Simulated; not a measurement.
**linear Cu chain under tension and compression**

Wanted: energy, moment and open channels of the linear Cu chain from 12 % compression to 30 % stretch.

Program: an electronic-structure code. Level of theory: DFT PBE, plane waves, PAW; relaxation of a chain's period, in the first sound run; inputs show where later runs differ. Results are calculated unless marked as measured.

**1. The structure**

The cell holds 1 atom: 1 Cu. Cell: a = 7.500 Å, b = 7.500 Å, c = 2.455 Å, α = 90.0°, β = 90.0°, γ = 90.0°. Vacuum lies along a and b. The structure's axis is c.

**2. Relaxing the period**

Band widths follow the bond lengths, so the chain is relaxed first. The atoms and the third cell vector are free; the box across stays fixed as vacuum. Moments are seeded so that a magnetic state can form if it lies lower. A Fermi-Dirac smearing is set since the result may be a metal. The pressure printed is a third of the stress's trace over the whole box, vacuum included; only the stress along the axis is relaxed.

The input, input.yaml:

```yaml
crystal:
  lattice:
    - [7.5, 0.0, 0.0]
    - [0.0, 7.5, 0.0]
    - [0.0, 0.0, 2.4552]
  atoms:
    - { symbol: Cu, position: [0.5, 0.5, 0.0], spin: 0.5 }
magnetization:
  spin_polarized: true
kpoints:
  mp_grid: { grid: [1, 1, 33] }
scf:
  occupations: { method: fermi_dirac, width: 0.05 }
hamiltonian:
  xc: pbe
relax:
  cell: { fix: [a, b, alpha, beta, gamma] }
  max_steps: 60
```

Command:

```
$ dft run input.yaml --threads 4 --pin off --max-ram 8192MiB --backend cpu --events-out ev --progress --plain --runs-dir out
```

Numbers of over 12 decimals in the logs are rounded to 6 here.

The log of the run:

```text
Engine: dft, x86_64-unknown-linux-gnu
Pseudopotentials: kind: paw
Pseudopotential: Cu, paw, valence charge 19, recommended cutoff 420 eV (normal), Cu.paw
Functional definition: PBE
  parameter kappa = 0.804
  parameter beta = 0.066725
  exchange = pbe_x(kappa = kappa, mu = beta*pi^2/3)
  correlation = pbe_c(beta = beta)
Crystal: 1 atoms, lattice volume = 138.105 Å³
Basis set: ecut = 420 eV, 2681 PW (Γ), exchange–correlation on 108×108×36 points (8 copies of the dense FFT grid, shifted against one another)
Bands: 14, of which v1, the nominal top of the filled ones, is band 10 counted from 1 (9 counted from 0)
Symmetry: 16 space group operations
Space group: P4/mmm (ITA 123), of the structure as read, at distance tolerance 5.2e-5 Å
Magnetic group: BNS 123.339 (UNI 999), of the structure as read, at distance tolerance 5.2e-5 Å
k-points: 17 of 33
Non-local potential: Cu, projectors of the file, l = 0: 3, l = 1: 2, l = 2: 3, l = 3: 1
PAW form: soft (Blöchl's): semilocal exchange-correlation on the pseudo side does not see the compensation charge
PAW one-centre angular grid: Cu, 590 points (default); XC on 64 Gauss nodes
Initial density: superposition of atomic densities (neutral atoms: chi_scale 0, normalization atom)
Starting moments: Σ|m| = 0.5 μB on 1 of 1 site
Initial wavefunctions: pseudopotential atomic-orbital guess
Functional: x = pbe(κ = 0.804, μ = 0.219515), c = pbe(β = 0.066725)
SCF iter   1: F=—  HF=-6623.284116 eV  |F-HF|=—  |Δ(HF+E_count)|=         —  Δρ=2.79e-2 (↑2.79e-2 ↓1.60e-2)  dr2=1.61e0  dr2_m=6.60e-2  M=0.288 μB ∫|m|=0.318 μB  β_m=0.30  ethr=3.10e-3  ⟨swp⟩=4.9  Hψ=2681  notcnv=0
preconditioner: auto → LDOS  [metal: Δε(μ)=0.035 eV  Ē_g=5.964 eV  σ=0.050 eV  W_gap=0.17  n_scr=20 (ndim 8)  ℏωp=10.5 eV  f_vac=0.741  D(μ)=2.49/eV (n_scr^D=12)]
spin=Collinear: LDOS preconditioning applied to the charge; magnetization (m = ρ↑ − ρ↓) channel mixes plain (no charge-response kernel on spin).
SCF iter   2: F=—  HF=-6623.107944 eV  |F-HF|=—  |Δ(HF+E_count)|=   1.76e-1  Δρ=1.58e-2 (↑1.58e-2 ↓7.00e-3)  dr2=1.21e-1  dr2_m=1.52e-1  M=0.153 μB ∫|m|=0.179 μB  β_m=0.30  ethr=3.10e-3  ⟨swp⟩=2.2  Hψ=1064  notcnv=0  defer=6
SCF iter   3: F=—  HF=-6623.110917 eV  |F-HF|=—  |Δ(HF+E_count)|=   2.97e-3  Δρ=1.20e-2 (↑1.20e-2 ↓5.46e-3)  dr2=6.50e-2  dr2_m=9.14e-2  M=0.143 μB ∫|m|=0.160 μB  β_m=0.30  ethr=6.35e-4  ⟨swp⟩=1.0  Hψ=470  notcnv=0  defer=6
SCF iter   4: F=—  HF=-6623.115980 eV  |F-HF|=—  |Δ(HF+E_count)|=   5.06e-3  Δρ=8.48e-3 (↑7.76e-3 ↓8.48e-3)  dr2=2.35e-3  dr2_m=8.29e-2  M=0.103 μB ∫|m|=0.112 μB  β_m=0.30  ethr=3.42e-4  ⟨swp⟩=2.0  Hψ=612  notcnv=0  defer=6
SCF iter   5: F=—  HF=-6623.129214 eV  |F-HF|=—  |Δ(HF+E_count)|=   1.32e-2  Δρ=6.92e-3 (↑6.05e-3 ↓6.92e-3)  dr2=7.07e-4  dr2_m=5.32e-2  M=0.085 μB ∫|m|=0.095 μB  β_m=0.30  ethr=1.24e-5  ⟨swp⟩=2.0  Hψ=804  notcnv=0  defer=6
SCF iter   6: F=—  HF=-6623.132485 eV  |F-HF|=—  |Δ(HF+E_count)|=   3.27e-3  Δρ=5.75e-3 (↑4.52e-3 ↓5.75e-3)  dr2=1.50e-3  dr2_m=3.33e-2  M=0.073 μB ∫|m|=0.082 μB  β_m=0.30  ethr=3.72e-6  ⟨swp⟩=2.4  Hψ=751  notcnv=0  defer=6
SCF iter   7: F=—  HF=-6623.134501 eV  |F-HF|=—  |Δ(HF+E_count)|=   2.02e-3  Δρ=4.21e-3 (↑4.21e-3 ↓2.30e-3)  dr2=3.55e-3  dr2_m=1.33e-2  M=0.084 μB ∫|m|=0.090 μB  β_m=0.30  ethr=3.72e-6  ⟨swp⟩=2.5  Hψ=872  notcnv=0  defer=6
SCF iter   8: F=—  HF=-6623.135035 eV  |F-HF|=—  |Δ(HF+E_count)|=   5.34e-4  Δρ=3.50e-3 (↑2.84e-3 ↓3.50e-3)  dr2=4.23e-4  dr2_m=1.27e-2  M=0.063 μB ∫|m|=0.071 μB  β_m=0.30  ethr=3.72e-6  ⟨swp⟩=2.0  Hψ=770  notcnv=0  defer=6
SCF iter   9: F=—  HF=-6623.135696 eV  |F-HF|=—  |Δ(HF+E_count)|=   6.61e-4  Δρ=2.70e-3 (↑2.25e-3 ↓2.70e-3)  dr2=1.95e-4  dr2_m=7.78e-3  M=0.058 μB ∫|m|=0.065 μB  β_m=0.30  ethr=2.23e-6  ⟨swp⟩=1.5  Hψ=593  notcnv=0  defer=6
Mixer restart at iter 9: flushing history
spin-set hold released at iteration 9 (site moments contracting): the magnetisation degrees of freedom join the quasi-Newton model from the next iteration; the mixer history was flushed
SCF iter  10: F=—  HF=-6623.136118 eV  |F-HF|=—  |Δ(HF+E_count)|=   4.22e-4  Δρ=2.16e-3 (↑1.82e-3 ↓2.16e-3)  dr2=1.30e-4  dr2_m=5.00e-3  M=0.053 μB ∫|m|=0.060 μB  β_m=0.53  ethr=1.03e-6  ⟨swp⟩=1.9  Hψ=649  notcnv=0  defer=6
SCF iter  11: F=—  HF=-6623.136971 eV  |F-HF|=—  |Δ(HF+E_count)|=   8.53e-4  Δρ=9.40e-4 (↑4.63e-4 ↓9.40e-4)  dr2=2.26e-4  dr2_m=6.21e-4  M=0.030 μB ∫|m|=0.034 μB  β_m=0.58  ethr=6.82e-7  ⟨swp⟩=2.1  Hψ=873  notcnv=0  defer=6
SCF iter  12: F=—  HF=-6623.137057 eV  |F-HF|=—  |Δ(HF+E_count)|=   8.64e-5  Δρ=3.59e-4 (↑3.59e-4 ↓2.49e-4)  dr2=1.13e-5  dr2_m=1.15e-4  M=0.021 μB ∫|m|=0.023 μB  β_m=0.76  ethr=6.82e-7  ⟨swp⟩=1.6  Hψ=593  notcnv=0  defer=6
SCF iter  13: F=—  HF=-6623.137137 eV  |F-HF|=—  |Δ(HF+E_count)|=   7.94e-5  Δρ=1.85e-4 (↑1.85e-4 ↓1.47e-4)  dr2=1.26e-6  dr2_m=3.48e-5  M=0.013 μB ∫|m|=0.014 μB  β_m=0.88  ethr=5.93e-8  ⟨swp⟩=2.0  Hψ=878  notcnv=0  defer=6
SCF iter  14: F=—  HF=-6623.137161 eV  |F-HF|=—  |Δ(HF+E_count)|=   2.39e-5  Δρ=1.69e-4 (↑1.69e-4 ↓8.82e-5)  dr2=5.78e-5  dr2_m=2.18e-6  M=0.004 μB ∫|m|=0.004 μB  β_m=0.88  ethr=6.64e-9  ⟨swp⟩=2.6  Hψ=990  notcnv=0  defer=6
SCF iter  15: F=—  HF=-6623.137155 eV  |F-HF|=—  |Δ(HF+E_count)|=   5.93e-6  Δρ=4.66e-5 (↑4.66e-5 ↓1.70e-5)  dr2=9.22e-7  dr2_m=1.27e-6  M=0.002 μB ∫|m|=0.002 μB  β_m=0.94  ethr=6.64e-9  ⟨swp⟩=2.0  Hψ=821  notcnv=0  defer=6
SCF iter  16: F=—  HF=-6623.137155 eV  |F-HF|=—  |Δ(HF+E_count)|=   6.28e-7  Δρ=1.03e-5 (↑1.03e-5 ↓3.99e-6)  dr2=4.07e-8  dr2_m=6.35e-8  M=0.000 μB ∫|m|=0.001 μB  β_m=0.92  ethr=5.26e-10  ⟨swp⟩=2.8  Hψ=1641  notcnv=0
SCF iter  17: F=—  HF=-6623.137155 eV  |F-HF|=—  |Δ(HF+E_count)|=   3.34e-8  Δρ=1.72e-6 (↑1.72e-6 ↓7.25e-7)  dr2=5.08e-9  dr2_m=3.93e-10  M=0.000 μB ∫|m|=0.000 μB  β_m=0.96  ethr=2.14e-10  ⟨swp⟩=3.1  Hψ=1274  notcnv=0
SCF iter  18: F=—  HF=-6623.137155 eV  |F-HF|=—  |Δ(HF+E_count)|=  3.86e-10  Δρ=3.67e-7 (↑8.37e-8 ↓3.67e-7)  dr2=1.60e-10  dr2_m=3.03e-11  M=-0.000 μB ∫|m|=0.000 μB  β_m=0.98  ethr=2.67e-11  ⟨swp⟩=2.5  Hψ=998  notcnv=0
SCF iter  19: F=-6623.137155 eV  HF=-6623.137155 eV  |F-HF|=3.64e-12  |Δ(HF+E_count)|=  7.28e-12  Δρ=1.76e-8 (↑1.55e-8 ↓1.76e-8)  dr2=7.22e-13  dr2_m=8.39e-14  M=0.000 μB ∫|m|=0.000 μB  ethr=1.00e-12  ⟨swp⟩=2.0  Hψ=916  notcnv=0
[...]
SCF iter  11: F=-6623.189093 eV  HF=-6623.189093 eV  |F-HF|=4.55e-12  |Δ(HF+E_count)|=   5.14e-8  Δρ=1.82e-6 (↑1.82e-6 ↓1.65e-6)  dr2=3.12e-10  dr2_m=3.51e-9  M=0.000 μB ∫|m|=0.000 μB  β_m=0.85  ethr=1.77e-11  ⟨swp⟩=2.1  Hψ=1753  notcnv=0
iter 12 did not close the SCF: its close was put off for a magnetic moment that had not settled (scf_convergence_deferred on its scf_iter line)
SCF iter  12: F=-6623.189093 eV  HF=-6623.189093 eV  |F-HF|=3.64e-12  |Δ(HF+E_count)|=   6.15e-9  Δρ=2.72e-7 (↑2.72e-7 ↓2.23e-7)  dr2=1.01e-11  dr2_m=7.09e-11  M=0.000 μB ∫|m|=0.000 μB  β_m=0.93  ethr=1.64e-12  ⟨swp⟩=1.5  Hψ=1631  notcnv=0
SCF iter  13: F=-6623.189093 eV  HF=-6623.189093 eV  |F-HF|=6.37e-12  |Δ(HF+E_count)|=  1.29e-10  Δρ=2.44e-8 (↑2.44e-8 ↓1.99e-8)  dr2=1.85e-13  dr2_m=5.27e-13  M=0.000 μB ∫|m|=0.000 μB  ethr=1.00e-12  ⟨swp⟩=1.6  Hψ=1436  notcnv=0
the starting moments were not kept: the SCF closed with an absolute magnetisation of 5.7e-6 μB, where they sum to 0.5 μB in size (1 site). That is at most 0.1 of that sum. Measured as dr2_m measures the in/out step, that magnetisation stands 8.7e-11 eV from none, at or under the dr2_threshold of 1.0e-7 eV: it is no larger than a step whose dr2_m would equal this threshold.
SCF 3 converged in 13 iterations: F = -6623.189093 eV  dr2 = 1.85e-13
relax step   3: F+E_penalty+E_count = -6623.18909343 eV  Δ(F+E_penalty+E_count) = -2.382e-2 eV  max|allowed force component| = 0.000e0 eV/Å  Δτ_max = 0.0000 Å  P = +0.039 GPa  Ω = 128.430 Å³  energy of the carried Pulay correction = +8.655e-4 eV  fix = [a, b, alpha, beta, gamma]  reactions: a -0.105, b -0.105 GPa  (13 SCF iters, dr2 threshold 1.00e-7 eV, accepted)
[...]
relax step   4: F+E_penalty+E_count = -6623.19009285 eV  Δ(F+E_penalty+E_count) = -9.994e-4 eV  max|allowed force component| = 0.000e0 eV/Å  Δτ_max = 0.0000 Å  P = -0.069 GPa  Ω = 129.518 Å³  energy of the carried Pulay correction = +7.664e-4 eV  fix = [a, b, alpha, beta, gamma]  reactions: a -0.105, b -0.105 GPa  (11 SCF iters, dr2 threshold 1.00e-7 eV, accepted)
Basis set: ecut = 420 eV, 2527 PW (Γ), exchange–correlation on 108×108×32 points (8 copies of the dense FFT grid, shifted against one another)
Initial wavefunctions: pseudopotential atomic-orbital guess (no wavefunctions were taken with the density)
iter 1 solved again at ethr=1.88e-7 eV; its pass at ethr=3.10e-3 eV (dr2=3.57e-5 eV) is discarded
SCF iter   1: F=—  HF=-6623.189222 eV  |F-HF|=—  |Δ(HF+E_count)|=         —  Δρ=4.41e-5 (↑4.41e-5 ↓4.41e-5)  dr2=1.60e-6  dr2_m=1.04e-12  M=0.000 μB ∫|m|=0.000 μB  β_m=0.30  ethr=1.88e-7  ⟨swp⟩=3.1  Hψ=4012  notcnv=0
preconditioner: auto → Resta (q_TF=auto, 1.981 Å⁻¹)  ε∞=3.4  [insulator: Δε(μ)=0.126 eV  Ē_g=6.977 eV  σ=0.050 eV  W_gap=0.55  n_scr=20 (ndim 8)  ℏωp=10.8 eV  f_vac=0.754  D(μ)=1.69/eV (n_scr^D=8)  ε∞_Penn≈3.4  vacuum switching on, ρ_ref=3.5e-3 e/Å³]
spin=Collinear: Resta preconditioning applied to the charge; magnetization (m = ρ↑ − ρ↓) channel mixes plain (no charge-response kernel on spin).
SCF iter   2: F=—  HF=-6623.189230 eV  |F-HF|=—  |Δ(HF+E_count)|=   7.99e-6  Δρ=5.99e-5 (↑5.99e-5 ↓5.99e-5)  dr2=9.88e-6  dr2_m=1.08e-12  M=0.000 μB ∫|m|=0.000 μB  β_m=0.30  ethr=8.41e-9  ⟨swp⟩=2.0  Hψ=758  notcnv=0
SCF iter   3: F=—  HF=-6623.189230 eV  |F-HF|=—  |Δ(HF+E_count)|=   6.48e-7  Δρ=2.41e-5 (↑2.41e-5 ↓2.41e-5)  dr2=3.98e-7  dr2_m=1.17e-12  M=0.000 μB ∫|m|=0.000 μB  β_m=0.21  ethr=8.41e-9  ⟨swp⟩=2.0  Hψ=666  notcnv=0
SCF iter   4: F=—  HF=-6623.189231 eV  |F-HF|=—  |Δ(HF+E_count)|=   5.90e-7  Δρ=1.16e-5 (↑1.16e-5 ↓1.16e-5)  dr2=9.41e-8  dr2_m=1.07e-12  M=0.000 μB ∫|m|=0.000 μB  β_m=0.68  ethr=2.10e-9  ⟨swp⟩=2.6  Hψ=764  notcnv=0
SCF iter   5: F=—  HF=-6623.189231 eV  |F-HF|=—  |Δ(HF+E_count)|=   2.32e-7  Δρ=3.54e-6 (↑3.49e-6 ↓3.54e-6)  dr2=3.52e-8  dr2_m=1.01e-12  M=0.000 μB ∫|m|=0.000 μB  β_m=0.84  ethr=4.95e-10  ⟨swp⟩=2.2  Hψ=776  notcnv=0
SCF iter   6: F=—  HF=-6623.189231 eV  |F-HF|=—  |Δ(HF+E_count)|=   4.68e-9  Δρ=3.70e-7 (↑3.70e-7 ↓3.25e-7)  dr2=3.02e-10  dr2_m=8.16e-13  M=0.000 μB ∫|m|=0.000 μB  β_m=0.86  ethr=1.85e-10  ⟨swp⟩=2.5  Hψ=672  notcnv=0
SCF iter   7: F=—  HF=-6623.189231 eV  |F-HF|=—  |Δ(HF+E_count)|=   6.45e-8  Δρ=1.11e-7 (↑1.11e-7 ↓6.62e-8)  dr2=2.12e-11  dr2_m=7.05e-13  M=0.000 μB ∫|m|=0.000 μB  β_m=0.93  ethr=1.59e-12  ⟨swp⟩=2.0  Hψ=578  notcnv=0
SCF iter   8: F=-6623.189231 eV  HF=-6623.189231 eV  |F-HF|=5.46e-12  |Δ(HF+E_count)|=  3.64e-12  Δρ=3.21e-8 (↑1.24e-8 ↓3.21e-8)  dr2=4.03e-13  dr2_m=5.76e-13  M=0.000 μB ∫|m|=0.000 μB  ethr=1.00e-12  ⟨swp⟩=4.2  Hψ=1562  notcnv=0
the starting moments were not kept: the SCF closed with an absolute magnetisation of 4.5e-6 μB, where they sum to 0.5 μB in size (1 site). That is at most 0.1 of that sum.
SCF 5 converged in 8 iterations: F = -6623.189231 eV  dr2 = 4.03e-13
relax step   5: F+E_penalty+E_count = -6623.18923095 eV  Δ(F+E_penalty+E_count) = +8.619e-4 eV  max|allowed force component| = 0.000e0 eV/Å  Δτ_max = 0.0000 Å  P = -0.068 GPa  Ω = 129.518 Å³  fix = [a, b, alpha, beta, gamma]  reactions: a -0.103, b -0.103 GPa  stress off target by 1.80e-3 GPa on what of the cell is left free  SCF on the basis re-selected at this cell (its energy is not comparable with the rows above)  (8 SCF iters)
basis re-selected at this cell: Δ(F+E_penalty+E_count) = +8.619e-4 eV, ΔP = +0.001 GPa vs the last step (what re-selecting the basis moved, of the pressure what is left beyond the Pulay correction that the steps carried, after the strain that the cell walked since its last selection, with what the two solves' SCF thresholds leave and, on support functions, any second-order correction that the steps lacked; it is no measure of the basis error at this ecutwfc). The dense FFT grid was sized anew with the basis: this SCF ran on 54×54×16 points, the steps before it on 54×54×18, so part of this shift can come from that change (see relax.cell in the input reference). [rest of the remark cut]
SCF converged after 8 iterations
Magnetization: 0.0000 μB (9.5000 up, 9.5000 down)
Absolute magnetization: 0.0000 μB (∫|ρ↑−ρ↓|, with the PAW one-centre terms)
Spin contamination: 0.0000 ħ² per cell (⟨S²⟩ above its minimum at these occupations)
Per-site moments (μB) at R_I (Å): [(4.368966265382911e-6, 0.949796)]
Free energy (F): -6623.189231 eV
Harris-Foulkes:  -6623.189231 eV  (|F-HF|=5.46e-12)
Internal energy: -6623.174090 eV  (E = F + TS)
E sigma→0 (E₀):  -6623.181661 eV
Entropy (-TS):   -0.015141 eV (-15.141 meV/atom)
Fermi energy:    -3.260736 eV
--- Per-component energies (eV) ---
  E_band       = -701.859520
  E_kinetic    = 300.085051
  E_local      = -9200.138429  (includes V_loc(G=0)·N_el)
  E_nonlocal   = 401.133049
  E_hartree    = 4189.371772
  E_xc         = -85.896942
  E_vxc        = -110.450813  (∫ρ·V_xc dr)
  E_paw        = -1673.318171  (= ΣΔE_a)
  E_vpaw       = -471.232125  (= ΣTr[D̂ρ^β])
  E_aug_tail   = 0.000271  (compensation charges beyond the density's cutoff)
  E_ewald      = -554.410692
  E_smearing   = -0.015141  (= −TS)
  E_closure    = 0.000000  (closes the sum)
  Σ components = -6623.189231   (vs F -6623.189231, Δ=0.00e0)
--- Forces (eV/Å), atoms counted from 1 ---
  atom   1  Cu     0.00000000    -0.00000000     0.00000000
  max |Σ_I F_I| component: 1.77e-28 eV/Å
--- Stress (GPa, compression-positive) ---
       -0.103188       0.000000       0.000000
        0.000000      -0.103188       0.000000
        0.000000       0.000000       0.001800
  P = ⅓ Tr σ = -0.0682 GPa (-0.682 kbar)
--- Relaxed structure (4 steps of the walk, 4 accepted, 1 SCFs on fresh bases) ---
  F+E_penalty+E_count = -6623.18923095 eV   max|allowed force component| = 0.000e0 eV/Å   (the final SCF, on the basis selected at the relaxed cell)
  cell:  # Å, volume = 129.5176 Å³
    - [7.5, 0.0, 0.0]
    - [0.0, 7.5, 0.0]
    - [0.0, 0.0, 2.302535]
  atoms:
    - { symbol: Cu, position: [0.5, 0.5, 0.0] }
```

Elapsed: 6.5 s, on 4 threads of Intel Xeon 6975P-C (Granite Rapids), shared host; peak memory 0.47 GiB.

The steps of the relaxation:

```csv
step,energy less that of the first step (eV),largest force component (eV/Å),pressure (GPa),volume (Å³)
1,0.0000,0.0000,-0.65,138.10
2,-0.0281,0.0000,-0.50,135.16
3,-0.0519,0.0000,0.04,128.43
4,-0.0529,0.0000,-0.07,129.52
5*,-0.0521,0.0000,-0.07,129.52
```

Relaxation steps marked * repeat the geometry before them on a plane-wave basis chosen anew for their cell, so energy and pressure can jump there.

```csv
cell as run,before,after,change
c (Å),2.455,2.303,-6.2 %
```

The relaxed structure:

```
Cu
1.0
     7.50000    0.00000    0.00000
     0.00000    7.50000    0.00000
     0.00000    0.00000    2.30253
Cu
1
Direct
  0.50000 0.50000 0.00000
```

Numbers from this step:

| Item | Value |
| --- | --- |
| energy at zero smearing | -6623.1817 eV |
| cell length along the wire | 2.303 Å |

The cell's length comes to 2.303 Å with no moment.

**3. The chain at a fixed length, period over the relaxed period 0.88, k-mesh 1×1×40**

This step: DFT PBE, plane waves, PAW; channels and complex bands of a perfect chain.

The period is set to 0.88 times the relaxed one: shorter bonds widen the bands.

The cell differs from the one that the last finished run ended in (c 2.303 → 2.026 Å).

input.yaml, the sections that differ from step 2:

```yaml
crystal:
  lattice:
    - [7.5, 0.0, 0.0]
    - [0.0, 7.5, 0.0]
    - [0.0, 0.0, 2.0262304928]
  atoms:
    - { symbol: Cu, position: [0.5, 0.5, 0.0], spin: 0.5 }
kpoints:
  mp_grid: { grid: [1, 1, 40] }
output:
  transmission:
    e_range: [-2, 2]
    de: 0.035
    kmesh: [1, 1]
    reduced_basis: true
    leads: [[0, 0]]
  stress: true
# magnetization, scf, hamiltonian: as in step 2
# relax: removed
```

The log of the run:

```text
[...]
Crystal: 1 atoms, lattice volume = 113.975 Å³
Basis set: ecut = 420 eV, 2223 PW (Γ)
Bands: 14, of which v1, the nominal top of the filled ones, is band 10 counted from 1 (9 counted from 0)
Symmetry: 16 space group operations
[...]
k-points: 21 of 40
[...]
Starting moments: Σ|m| = 0.5 μB on 1 of 1 site
[...]
SCF iter   1: F=—  HF=-6623.092882 eV  |F-HF|=—  |Δ(HF+E_count)|=         —  Δρ=3.48e-2 (↑3.48e-2 ↓2.06e-2)  dr2=1.98e0  dr2_m=7.48e-2  M=0.265 μB ∫|m|=0.302 μB  β_m=0.30  ethr=3.10e-3  ⟨swp⟩=5.0  Hψ=3268  notcnv=0
[...]
SCF iter  20: F=-6622.852473 eV  HF=-6622.852473 eV  |F-HF|=4.73e-11  |Δ(HF+E_count)|=  1.07e-10  Δρ=1.39e-7 (↑1.39e-7 ↓1.15e-7)  dr2=4.40e-11  dr2_m=3.36e-13  M=0.041 μB ∫|m|=0.045 μB  ethr=1.00e-12  ⟨swp⟩=2.1  Hψ=1199  notcnv=0
SCF 1 converged in 20 iterations: F = -6622.852473 eV  dr2 = 4.40e-11
[...]
transmission: 6 of 36 steps passed
transmission: 9 of 36 steps passed
[...]
transmission: 36 of 36 steps passed
SCF converged after 20 iterations
Magnetization: 0.0410 μB (9.5205 up, 9.4795 down)
Absolute magnetization: 0.0449 μB (∫|ρ↑−ρ↓|, with the PAW one-centre terms)
[...]
Per-site moments (μB) at R_I (Å): [(0.042065, 0.83582007828)]
Free energy (F): -6622.852473 eV
[...]
Internal energy: -6622.838340 eV  (E = F + TS)
E sigma→0 (E₀):  -6622.845407 eV
Entropy (-TS):   -0.014133 eV (-14.133 meV/atom)
Fermi energy:    -2.910890 eV
[...]
--- Stress (GPa, compression-positive) ---
       -0.096008       0.000000       0.000000
        0.000000      -0.096008       0.000000
        0.000000       0.000000       8.653596
  P = ⅓ Tr σ = 2.8205 GPa (28.205 kbar)
--- Band table (eV; the first three rows and the last of 42) ---
  k-point 0 ↑: bands = [... 6 lower, -4.4070, -4.4047, -3.0004, -3.0004, -0.2736, -0.2736, 1.6739, 2.9901]
  k-point 1 ↑: bands = [... 6 lower, -4.4027, -4.4004, -3.0338, -3.0338, -0.2319, -0.2319, 1.6959, 3.0123]
  k-point 2 ↑: bands = [... 6 lower, -4.3898, -4.3876, -3.1287, -3.1287, -0.1115, -0.1115, 1.7621, 3.0790]
  k-point 20 ↓: bands = [... 6 lower, -3.6753, -3.6751, -3.0155, 2.1502, 6.3596, 8.7857, 8.7857, 10.4505]
--- Transmission ---
  basis      : 497 plane waves across, 3 finite elements along
  points     : 1, standing for a mesh of 1 x 1
  filling    : by the input's occupations and mesh, since the crystals that have channels conduct as metals do. If one of these is a semiconductor, that mesh has misplaced its level
  energies   : 115 from -2.000000 to 1.990000 eV about the Fermi level, 0.035000 eV apart; the leads are filled to 0.000000 eV, and channels, transmission and decay are at -0.005000 eV
  crystal 0  : Cu1, at the sites [0, 0], period 2.0262 Å: whole cells are its period
    offset         : up to 0.0000 Å between an atom of the period and one for which it stands
    filled         : 35.6 meV over the level at which it is neutral
    channels       : 1.000000e0 up, 1.000000e0 down
    conductance    : 1.9066e14 S/m² at 300 K; may be off by some 0.1 % by where its bands' edges are placed, 32.0 % from the distance to neutral
```

The job ended after 18 s (4 threads; peak memory 0.54 GiB; 40 s of CPU time).

In the SCF lines HF is the Harris–Foulkes energy and dr2 the Hartree energy of the density residual, in eV; the loop may stop once dr2 is under the threshold and the program's other checks hold. Hψ counts applications of the Hamiltonian.

Numbers from this step:

* energy at zero smearing: -6622.8454 eV
* total moment: 0.04099 μB
* absolute moment: 0.04488 μB
* channels at the energy nearest the Fermi level, spin up: 1
* channels at the energy nearest the Fermi level, spin down: 1
* conductance of the lead as this run defines it: 1.384 G₀
* band gap: 0 eV

Table of open channels of the lead by energy, zero at the Fermi level:

```csv
energy (eV),spin up,spin down
-2.00,3,3
-1.90,3,3
-1.79,4,4
-1.69,4,4
-1.58,4,4
-1.48,6,4
-1.37,6,6
-1.23,6,6
-1.12,6,6
-1.02,6,6
-0.92,6,6
-0.81,6,6
-0.70,4,4
-0.60,4,4
-0.49,4,4
-0.39,4,4
-0.28,4,4
-0.18,4,4
-0.07,1,3
-0.01,1,1
0.07,1,1
0.17,1,1
0.28,1,1
0.38,1,1
0.48,1,1
0.59,1,1
0.69,1,1
0.80,1,1
0.91,1,1
1.01,1,1
1.11,1,1
1.22,1,1
1.36,1,1
1.47,1,1
1.57,1,1
1.68,1,1
1.78,1,1
1.89,1,1
1.99,1,1
```

At the computed energy nearest the Fermi level there are 1 spin-up and 1 spin-down channels, and the thermal average gives 1.38 G₀.

(Part 1 of 3 ends here.)

[Logs are printed without paths, hosts, clocks, repeated set-up lines and the standing remarks that a program may print on its own settings, such as how far it seeks lower states.]

[Hosts, paths, dates, database ids (printed as entryN), source tags and the programs' standing remarks are cut or masked in the printed files.]
